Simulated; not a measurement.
# Sc chain started as a dimerised line: period, moment and channels by functional

Wanted: the relaxed geometry and the open channels of the Sc chain started as a dimerised line, by several methods.

Program: an electronic-structure code. Level of theory: DFT PBE, plane waves, PAW; relaxation of a chain's period, in the first sound run; inputs show where later runs differ. Results are calculated unless marked as measured.

This is a report of a sequence of runs, with most program output left out.

### Step 1. The starting structure

The cell holds 2 atoms: 2 Sc. Its edges and angles: a = 7.500 Å, b = 7.500 Å, c = 6.460 Å, α = 90.0°, β = 90.0°, γ = 90.0°. Vacuum lies along a and b. The structure's axis is c.

### Step 2. Relaxation of atoms and period, level PBE, cutoff 420 eV

Band widths follow the bond lengths, so the chain is relaxed first. The atoms and the third cell vector are free; the box across stays fixed as vacuum. Moments are seeded so that a magnetic state can form if it lies lower. A Fermi-Dirac smearing is set since the result may be a metal. The pressure printed is a third of the stress's trace over the whole box, vacuum included; only the stress along the axis is relaxed.

Input file input.yaml:

```yaml
crystal:
  lattice:
    - [7.5, 0.0, 0.0]
    - [0.0, 7.5, 0.0]
    - [0.0, 0.0, 6.46]
  atoms:
    - { symbol: Sc, position: [0.5, 0.5, 0.0], spin: 1.0 }
    - { symbol: Sc, position: [0.5, 0.5, 0.45], spin: 1.0 }
magnetization:
  spin_polarized: true
kpoints:
  mp_grid: { grid: [1, 1, 13] }
scf:
  occupations: { method: fermi_dirac, width: 0.05 }
hamiltonian:
  xc: pbe
relax:
  cell: { fix: [a, b, alpha, beta, gamma] }
  max_steps: 60
```

The run is started by

```bash
dft run input.yaml --threads 4 --pin off --max-ram 8192MiB --backend cpu --events-out ev --progress --plain --runs-dir out
```

Run time: 14 s. Hardware: 4 threads of Arm Neoverse V2, shared host; peak memory 0.64 GiB.

The steps of the relaxation:

```tsv
step	energy less that of the first step (eV)	largest force component (eV/Å)	pressure (GPa)	volume (Å³)
1	0.0000	0.5045	-0.72	363.37
2	-0.0773	0.4070	-0.60	354.93
3	-0.1159	0.6020	-0.11	337.57
4	-0.1235	0.3475	-0.28	334.01
5	-0.1475	0.1131	-0.31	339.34
6	-0.1491	0.0023	-0.28	339.04
7	-0.1491	0.0000	-0.29	339.56
8*	-0.1485	0.0003	-0.29	339.56
```

Relaxation steps marked * repeat the geometry before them on a plane-wave basis chosen anew for their cell, so energy and pressure can jump there.

Forces are held to the 16 operations that the run works with; a distortion that breaks them can't arise in this run.

```tsv
cell as run	before	after	change
c (Å)	6.460	6.037	-6.6 %
```

The atoms that moved most (Å, along periodic axes as changes of fractional coordinates times the final cell, across vacuum about the mean position):

```tsv
atom	dx	dy	dz	length
Sc1	0.000	0.000	0.059	0.059
Sc2	0.000	0.000	-0.059	0.059
```

Final coordinates:

```
Sc
1.0
     7.50000    0.00000    0.00000
     0.00000    7.50000    0.00000
     0.00000    0.00000    6.03664
Sc
2
Cartesian
  3.7500 3.7500 0.0587
  3.7500 3.7500 2.6578
```

Numbers from this step:

| Quantity | Value |
| --- | --- |
| energy at zero smearing | -4265.9860 eV |
| total moment | 3.406 μB |
| absolute moment | 3.406 μB |
| cell length along the wire | 6.037 Å |

Site moment by atom:

```tsv
atom	site moment (μB)
Sc1	0.971
Sc2	0.971
```

The cell's length comes to 6.037 Å with an absolute moment of 3.41 μB a cell.

### Step 3. The wire at its relaxed period, level PBE, cutoff 420 eV

This step: DFT PBE, plane waves, PAW; channels and complex bands of a perfect chain.

At the relaxed period the Bloch states of the perfect chain are found at each energy: those that move forward count the open channels, and those that decay describe how a disturbance dies away inside the wire itself. An energy step of 0.035 eV is under the 0.039 eV that the program asks for its thermal average at 300 K.

Input file input.yaml:

```yaml
crystal:
  lattice:
    - [7.5, 0.0, 0.0]
    - [0.0, 7.5, 0.0]
    - [0.0, 0.0, 6.0366427624]
  atoms:
    - { symbol: Sc, position: [0.5, 0.5, 0.009721718], spin: 0.97 }
    - { symbol: Sc, position: [0.5, 0.5, 0.440278282], spin: 0.97 }
magnetization:
  spin_polarized: true
kpoints:
  mp_grid: { grid: [1, 1, 14] }
  band_path: { path: ["Γ", Z], npoints: 60 }
scf:
  occupations: { method: fermi_dirac, width: 0.05 }
hamiltonian:
  xc: pbe
output:
  transmission:
    e_range: [-2, 2]
    de: 0.035
    kmesh: [1, 1]
    reduced_basis: true
    leads: [[0, 0]]
  dos: { projected: true, e_range: [-6, 4] }
  write_potential: true
  write_density: true
  volumetric_format: npy
  elf: true
```

It took 30 s on 4 threads; peak memory 0.66 GiB; 1.8 min of CPU time.

Numbers from this step:

```yaml
energy_at_zero_smearing: -4265.9835 eV
total_moment: 3.453 μB
absolute_moment: 3.453 μB
channels_at_the_energy_nearest_the_fermi_level_spin_up: 2
channels_at_the_energy_nearest_the_fermi_level_spin_down: 1
conductance_of_the_lead_as_this_run_defines_it: 1.362 G₀
band_gap: 0 eV
```

The open channels of the lead by energy, zero at the Fermi level:

```tsv
energy (eV)	spin up	spin down
-2.00	1	0
-1.90	1	1
-1.79	1	1
-1.69	0	1
-1.58	0	1
-1.48	0	1
-1.37	0	1
-1.23	0	1
-1.12	1	1
-1.02	1	1
-0.92	1	1
-0.81	3	0
-0.70	3	0
-0.60	2	0
-0.49	2	0
-0.39	0	1
-0.28	0	1
-0.18	2	1
-0.07	2	1
-0.01	2	1
0.07	2	1
0.17	2	1
0.28	2	1
0.38	1	1
0.48	1	2
0.59	3	2
0.69	4	2
0.80	4	1
0.91	5	2
1.01	3	2
1.11	1	2
1.22	1	4
1.36	1	3
1.47	2	3
1.57	0	3
1.68	0	1
1.78	0	0
1.89	0	1
1.99	0	1
```

Spin up; the slowest values at each energy, most degenerate partners merged, listed up to 1.5 1/Å. The Im kz of the slowest decaying states by energy, zero at the Fermi level:

```tsv
energy (eV)	decay 1 (Å⁻¹)	decay 2 (Å⁻¹)	decay 3 (Å⁻¹)	decay 4 (Å⁻¹)
-2.000	0.626	0.635	0.930	1.02
-1.790	0.580	0.582	0.890	0.977
-1.615	0.0386	0.531	0.538	0.855
-1.405	0.0488	0.458	0.482	0.809
-1.195	0.361	0.418	0.758	0.853
-0.985	0.195	0.338	0.701	0.800
-0.810	0.248	0.647	0.751	0.902
-0.600	0.133	0.570	0.685	0.868
-0.390	0.0519	0.237	0.472	0.605
-0.215	0.0374	0.264	0.357	0.523
-0.005	0.0929	0.266	0.384	0.763
0.205	0.0994	0.154	0.240	0.722
0.415	0.150	0.166	0.175	0.203
0.590	0.156	0.158	0.222	0.638
0.800	0.116	0.145	0.586	0.801
1.010	0.159	0.239	0.527	0.762
1.185	0.0459	0.281	0.282	0.372
1.395	0.0311	0.378	0.424	0.468
1.605	0.108	0.363	0.510	0.535
1.815	0.172	0.289	0.365	0.573
```

Spin down; the slowest values at each energy, most degenerate partners merged, listed up to 1.5 1/Å. The Im kz of the slowest decaying states by energy, zero at the Fermi level:

```tsv
energy (eV)	decay 1 (Å⁻¹)	decay 2 (Å⁻¹)	decay 3 (Å⁻¹)	decay 4 (Å⁻¹)
-2.000	0.113	0.759	0.854	1.02
-1.790	0.726	0.822	0.993	1.07
-1.615	0.697	0.794	0.965	1.04
-1.405	0.661	0.758	0.929	1.01
-1.195	0.623	0.719	0.892	0.970
-0.985	0.583	0.677	0.852	0.930
-0.810	0.0320	0.547	0.639	0.816
-0.600	0.0400	0.500	0.588	0.769
-0.390	0.448	0.530	0.718	0.794
-0.215	0.399	0.473	0.670	0.746
-0.005	0.329	0.39	0.605	0.680
0.205	0.234	0.273	0.526	0.601
0.415	0.424	0.502	0.747	0.915
0.590	0.0883	0.302	0.389	0.709
0.800	0.0358	0.0861	0.0935	0.658
1.010	0.0278	0.0329	0.105	0.598
1.185	0.143	0.170	0.538	0.783
1.395	0.0435	0.428	0.743	0.977
1.605	0.0669	0.334	0.700	0.937
1.815	0.0571	0.262	0.333	0.367
```

The electronic bands at the labelled points (eV, zero at the Fermi level):

```tsv
point	up 12	up 13	up 14	up 15	down 10	down 11	down 12	down 13
Γ	-0.62	-0.02	0.20	0.91	0.39	0.39	0.39	0.75
halfway	-0.47	0.05	0.06	0.27	0.40	0.54	0.54	0.85
Z	-0.66	-0.07	0.18	0.36	-0.49	0.79	0.79	1.01
```

Spin density in the ca plane at fractional y = 0.500, with atoms of Sc within 0.2 Å of it.

Values in e/Å³, 11 rows by 16 columns, each cell a mean:
```
0.00 0.00 0.00 0.00 0.00 0.00 0.00 0.00 0.00 0.00 0.00 0.00 0.00 0.00 0.00 0.00
0.00 0.00 0.00 0.00 0.00 0.00 0.00 0.00 0.00 0.00 0.00 0.00 0.00 0.00 0.00 0.00
0.01 0.01 0.02 0.02 0.02 0.02 0.01 0.01 0.00 0.00 0.00 0.00 0.00 0.00 0.00 0.00
0.03 0.04 0.06 0.06 0.06 0.05 0.04 0.03 0.02 0.01 0.01 0.01 0.01 0.01 0.01 0.02
0.23 0.21 0.17 0.14 0.15 0.18 0.21 0.25 0.23 0.10 0.04 0.02 0.02 0.05 0.14 0.26
0.59 0.43 0.25 0.18 0.19 0.30 0.48 0.61 0.52 0.21 0.06 0.03 0.03 0.08 0.29 0.59
0.12 0.13 0.12 0.12 0.12 0.13 0.12 0.13 0.12 0.06 0.03 0.02 0.02 0.03 0.08 0.14
0.02 0.03 0.04 0.05 0.04 0.04 0.03 0.02 0.01 0.01 0.00 0.00 0.00 0.01 0.01 0.01
0.01 0.01 0.01 0.01 0.01 0.01 0.01 0.00 0.00 0.00 0.00 0.00 0.00 0.00 0.00 0.00
0.00 0.00 0.00 0.00 0.00 0.00 0.00 0.00 0.00 0.00 0.00 0.00 0.00 0.00 0.00 0.00
0.00 0.00 0.00 0.00 0.00 0.00 0.00 0.00 0.00 0.00 0.00 0.00 0.00 0.00 0.00 0.00
```
Columns run along c (6.0 Å), rows up along a (7.5 Å). Atoms in or near the plane, at fractional coordinates: Sc at (0.01, 0.50), Sc at (0.44, 0.50).

Valence density in the ca plane at fractional y = 0.500, with atoms of Sc within 0.2 Å of it. It is the smooth field of the valence electrons, not physical close to the nuclei.

Values in e/Å³, 11 rows by 16 columns, each cell a mean:
```
0.0 0.0 0.0 0.0 0.0 0.0 0.0 0.0 0.0 0.0 0.0 0.0 0.0 0.0 0.0 0.0
0.0 0.0 0.0 0.0 0.0 0.0 0.0 0.0 0.0 0.0 0.0 0.0 0.0 0.0 0.0 0.0
0.0 0.0 0.0 0.0 0.0 0.0 0.0 0.0 0.0 0.0 0.0 0.0 0.0 0.0 0.0 0.0
0.1 0.1 0.1 0.1 0.1 0.1 0.1 0.1 0.1 0.1 0.0 0.0 0.0 0.0 0.1 0.1
3.5 2.2 0.6 0.2 0.3 0.9 2.7 3.4 2.0 0.5 0.1 0.1 0.1 0.2 0.7 2.5
7.0 4.9 1.3 0.3 0.4 2.2 5.8 6.9 4.5 1.1 0.2 0.1 0.1 0.3 1.7 5.7
1.8 1.1 0.3 0.2 0.2 0.5 1.3 1.7 1.0 0.3 0.1 0.1 0.1 0.1 0.4 1.2
0.1 0.1 0.1 0.1 0.1 0.1 0.1 0.1 0.0 0.0 0.0 0.0 0.0 0.0 0.0 0.0
0.0 0.0 0.0 0.0 0.0 0.0 0.0 0.0 0.0 0.0 0.0 0.0 0.0 0.0 0.0 0.0
0.0 0.0 0.0 0.0 0.0 0.0 0.0 0.0 0.0 0.0 0.0 0.0 0.0 0.0 0.0 0.0
0.0 0.0 0.0 0.0 0.0 0.0 0.0 0.0 0.0 0.0 0.0 0.0 0.0 0.0 0.0 0.0
```
Columns run along c (6.0 Å), rows up along a (7.5 Å). Atoms in or near the plane, at fractional coordinates: Sc at (0.01, 0.50), Sc at (0.44, 0.50).

Electrostatic potential energy in the ca plane at fractional y = 0.500, with atoms of Sc within 0.2 Å of it. With pseudopotentials it is smooth inside the atoms' cores, unlike the true potential.

Values in eV, 11 rows by 16 columns, each cell a mean:
```
  2   2   2   2   2   2   2   2   2   2   2   2   2   2   2   2
  2   2   2   2   2   2   2   2   2   2   2   2   2   2   2   2
  0   1   1   2   2   1   1   0   0   1   1   2   1   1   1   0
 -7  -5  -2   0  -1  -3  -6  -7  -5  -2   0   1   1  -1  -3  -6
-41 -31 -13  -5  -6 -18 -35 -40 -29 -12  -4  -1  -1  -5 -16 -34
-56 -50 -22  -8 -10 -30 -54 -56 -48 -20  -5  -1  -2  -8 -26 -54
-28 -20  -9  -3  -4 -12 -23 -27 -19  -9  -2   0  -1  -4 -11 -23
 -3  -2  -1   1   0  -1  -3  -3  -3  -1   0   1   1   0  -2  -3
  1   1   2   2   2   2   1   1   1   1   2   2   2   1   1   1
  2   2   2   2   2   2   2   2   2   2   2   2   2   2   2   2
  2   2   2   2   2   2   2   2   2   2   2   2   2   2   2   2
```
Columns run along c (6.0 Å; values clipped at the 3rd and 97th percentile), rows up along a (7.5 Å). Atoms in or near the plane, at fractional coordinates: Sc at (0.01, 0.50), Sc at (0.44, 0.50).

By hand: the program gives 1.8754 × 10^14 S/m² over the cell's cross-section of 56.25 Å² = 5.625 × 10^-19 m², so one cell conducts 1.055 × 10^-4 S. Divided by G0 = 2e²/h = 7.748 × 10^-5 S this is 1.36 G0, a resistance of 9.48 kΩ.

At the computed energy nearest the Fermi level there are 2 spin-up and 1 spin-down channels, and the thermal average gives 1.36 G₀.

### Step 4. The relaxed wire, cutoff 500 eV

This step: DFT r2SCAN, plane waves, PAW; relaxation of a chain's period.

The relaxation is repeated under another functional. r2SCAN also reads the kinetic-energy density; it often gives larger moments and wider gaps than PBE, at a higher cost. Against the first PBE run of this kind, the cutoff is 500 eV against 420.

input.yaml, the sections that differ from step 3:

```yaml
crystal:
  lattice:
    - [7.5, 0.0, 0.0]
    - [0.0, 7.5, 0.0]
    - [0.0, 0.0, 6.46]
  atoms:
    - { symbol: Sc, position: [0.5, 0.5, 0.0], spin: 1.0 }
    - { symbol: Sc, position: [0.5, 0.5, 0.45], spin: 1.0 }
kpoints:
  mp_grid: { grid: [1, 1, 13] }
hamiltonian:
  xc: r2scan
relax:
  cell: { fix: [a, b, alpha, beta, gamma] }
  max_steps: 60
# magnetization, scf: as in step 3
# output: removed
```

Run time: 85 s. Hardware: 4 threads; peak memory 1.4 GiB; 5.4 min of CPU time.

Relaxation path:

```tsv
step	energy less that of the first step (eV)	largest force component (eV/Å)	pressure (GPa)	volume (Å³)
1	0.0000	0.8690	-0.87	363.37
2	-0.1390	0.6740	-0.73	355.19
3	-0.1649	1.1832	-0.11	337.46
4	-0.2652	0.2144	-0.33	333.26
5	-0.2694	0.0193	-0.35	336.68
6	-0.2697	0.0254	-0.31	335.08
7	-0.2698	0.0010	-0.32	335.53
8*	-0.2686	0.0004	-0.33	335.53
```

Relaxation steps marked * repeat the geometry before them on a plane-wave basis chosen anew for their cell, so energy and pressure can jump there.

The run keeps the 16 symmetry operations that it works with, so distortions that break them were not tested.

```tsv
cell as run	before	after	change
c (Å)	6.460	5.965	-7.7 %
```

The atoms that moved most (Å, along periodic axes as changes of fractional coordinates times the final cell, across vacuum about the mean position):

```tsv
atom	dx	dy	dz	length
Sc1	0.000	0.000	0.081	0.081
Sc2	0.000	0.000	-0.081	0.081
```

Final coordinates:

```xyz
2
Lattice="7.5000 0.0000 0.0000 0.0000 7.5000 0.0000 0.0000 0.0000 5.9649" Properties=species:S:1:pos:R:3
Sc    3.7500    3.7500    0.0812
Sc    3.7500    3.7500    2.6031
```

The cell's length comes to 5.965 Å, -1.2 % against the first run, with an absolute moment of 4.07 μB a cell.

### Step 5. Bands of the perfect wire, level r2SCAN, cutoff 500 eV

This step: DFT r2SCAN, plane waves, PAW; channels and complex bands of a perfect chain.

The channels are counted again under r2SCAN, at the period that it gave. Its window is narrower, to save time.

Input file input.yaml:

```yaml
crystal:
  lattice:
    - [7.5, 0.0, 0.0]
    - [0.0, 7.5, 0.0]
    - [0.0, 0.0, 5.9649481952]
  atoms:
    - { symbol: Sc, position: [0.5, 0.5, 0.013607674], spin: 1.01 }
    - { symbol: Sc, position: [0.5, 0.5, 0.436392326], spin: 1.01 }
magnetization:
  spin_polarized: true
kpoints:
  mp_grid: { grid: [1, 1, 14] }
  band_path: { path: ["Γ", Z], npoints: 60 }
scf:
  occupations: { method: fermi_dirac, width: 0.05 }
hamiltonian:
  xc: r2scan
output:
  transmission:
    e_range: [-0.7, 0.7]
    de: 0.035
    kmesh: [1, 1]
    reduced_basis: true
    leads: [[0, 0]]
  dos: { projected: true, e_range: [-6, 4] }
```

Run time: 67 s. Hardware: 4 threads; peak memory 1.2 GiB; 3.9 min of CPU time.

At the computed energy nearest the Fermi level there are 2 spin-up and 0 spin-down channels, and the thermal average gives 0.980 G₀.

### Step 6. Relaxation of atoms and period

This step: DFT RPBE, plane waves, PAW; relaxation of a chain's period.

The relaxation is repeated under another functional. RPBE strengthens the exchange enhancement and tends to longer, weaker bonds than PBE.

input.yaml, the sections that differ from step 5:

```yaml
crystal:
  lattice:
    - [7.5, 0.0, 0.0]
    - [0.0, 7.5, 0.0]
    - [0.0, 0.0, 6.46]
  atoms:
    - { symbol: Sc, position: [0.5, 0.5, 0.0], spin: 1.0 }
    - { symbol: Sc, position: [0.5, 0.5, 0.45], spin: 1.0 }
kpoints:
  mp_grid: { grid: [1, 1, 13] }
hamiltonian:
  xc: rpbe
relax:
  cell: { fix: [a, b, alpha, beta, gamma] }
  max_steps: 60
# magnetization, scf: as in step 5
# output: removed
```

The job ended after 14 s (4 threads; peak memory 0.64 GiB; 50 s of CPU time).

The steps of the relaxation:

```tsv
step	energy less that of the first step (eV)	largest force component (eV/Å)	pressure (GPa)	volume (Å³)
1	0.0000	0.5071	-0.62	363.37
2	-0.0594	0.4142	-0.51	356.85
3	-0.0775	0.6699	-0.08	344.51
4	-0.1109	0.1929	-0.30	345.04
5	-0.1158	0.0512	-0.27	345.48
6	-0.1161	0.0010	-0.26	345.25
7*	-0.1155	0.0013	-0.26	345.25
```

Relaxation steps marked * repeat the geometry before them on a plane-wave basis chosen anew for their cell, so energy and pressure can jump there.

The run keeps the 16 symmetry operations that it works with, so distortions that break them were not tested.

```tsv
cell as run	before	after	change
c (Å)	6.460	6.138	-5.0 %
```

The atoms that moved most (Å, along periodic axes as changes of fractional coordinates times the final cell, across vacuum about the mean position):

```tsv
atom	dx	dy	dz	length
Sc1	0.000	0.000	0.072	0.072
Sc2	0.000	0.000	-0.072	0.072
```

Final coordinates:

```xyz
2
Lattice="7.5000 0.0000 0.0000 0.0000 7.5000 0.0000 0.0000 0.0000 6.1378" Properties=species:S:1:pos:R:3
Sc    3.7500    3.7500    0.0722
Sc    3.7500    3.7500    2.6897
```

The cell's length comes to 6.138 Å, +1.7 % against the first run, with an absolute moment of 3.42 μB a cell.

### Step 7. Bands of the perfect wire, level RPBE, cutoff 420 eV

This step: DFT RPBE, plane waves, PAW; channels and complex bands of a perfect chain.

The channels are counted again under RPBE, at the period that it gave.

Input file input.yaml:

```yaml
crystal:
  lattice:
    - [7.5, 0.0, 0.0]
    - [0.0, 7.5, 0.0]
    - [0.0, 0.0, 6.1377685992]
  atoms:
    - { symbol: Sc, position: [0.5, 0.5, 0.011770922], spin: 0.98 }
    - { symbol: Sc, position: [0.5, 0.5, 0.438229078], spin: 0.98 }
magnetization:
  spin_polarized: true
kpoints:
  mp_grid: { grid: [1, 1, 14] }
  band_path: { path: ["Γ", Z], npoints: 60 }
scf:
  occupations: { method: fermi_dirac, width: 0.05 }
hamiltonian:
  xc: rpbe
output:
  transmission:
    e_range: [-2, 2]
    de: 0.035
    kmesh: [1, 1]
    reduced_basis: true
    leads: [[0, 0]]
  dos: { projected: true, e_range: [-6, 4] }
```

Wall time 28 s (4 threads); peak memory 0.66 GiB; 1.7 min of CPU time.

At the computed energy nearest the Fermi level there are 2 spin-up and 1 spin-down channels, and the thermal average gives 1.31 G₀.

### Step 8. Relaxing the period

This step: DFT PBEsol, plane waves, PAW; relaxation of a chain's period.

The relaxation is repeated under another functional. PBEsol weakens PBE's gradient terms and usually lands between LDA and PBE.

input.yaml, the sections that differ from step 7:

```yaml
crystal:
  lattice:
    - [7.5, 0.0, 0.0]
    - [0.0, 7.5, 0.0]
    - [0.0, 0.0, 6.46]
  atoms:
    - { symbol: Sc, position: [0.5, 0.5, 0.0], spin: 1.0 }
    - { symbol: Sc, position: [0.5, 0.5, 0.45], spin: 1.0 }
kpoints:
  mp_grid: { grid: [1, 1, 13] }
hamiltonian:
  xc: pbesol
relax:
  cell: { fix: [a, b, alpha, beta, gamma] }
  max_steps: 60
# magnetization, scf: as in step 7
# output: removed
```

Run time: 12 s. Hardware: 4 threads; peak memory 0.61 GiB; 43 s of CPU time.

The steps of the relaxation:

```tsv
step	energy less that of the first step (eV)	largest force component (eV/Å)	pressure (GPa)	volume (Å³)
1	0.0000	0.5782	-0.82	363.37
2	-0.1080	0.4630	-0.67	353.15
3	-0.1633	0.6708	-0.16	335.56
4	-0.2015	0.1675	-0.35	334.81
5	-0.2048	0.0286	-0.31	334.06
6	-0.2049	0.0037	-0.31	334.48
7*	-0.2046	0.0039	-0.31	334.48
```

Relaxation steps marked * repeat the geometry before them on a plane-wave basis chosen anew for their cell, so energy and pressure can jump there.

The run keeps the 16 symmetry operations that it works with, so distortions that break them were not tested.

```tsv
cell as run	before	after	change
c (Å)	6.460	5.946	-8.0 %
```

The atoms that moved most (Å, along periodic axes as changes of fractional coordinates times the final cell, across vacuum about the mean position):

```tsv
atom	dx	dy	dz	length
Sc1	0.000	0.000	0.056	0.056
Sc2	0.000	0.000	-0.056	0.056
```

Final coordinates:

```cif
data_structure
_symmetry_space_group_name_H-M 'P 1'
_symmetry_Int_Tables_number 1
_cell_length_a 7.5000
_cell_length_b 7.5000
_cell_length_c 5.9464
_cell_angle_alpha 90.000
_cell_angle_beta 90.000
_cell_angle_gamma 90.000
_cell_volume 334.48
loop_
_atom_site_label
_atom_site_type_symbol
_atom_site_fract_x
_atom_site_fract_y
_atom_site_fract_z
_atom_site_occupancy
Sc1 Sc 0.50000 0.50000 0.00948 1
Sc2 Sc 0.50000 0.50000 0.44052 1
```

The cell's length comes to 5.946 Å, -1.5 % against the first run, with an absolute moment of 3.47 μB a cell.

[end of part 1 of 2]

[Logs are printed without paths, hosts, clocks, repeated set-up lines and the standing remarks that a program may print on its own settings, such as how far it seeks lower states.]

[Hosts, paths, dates, database ids (printed as entryN), source tags and the programs' standing remarks are cut or masked in the printed files.]
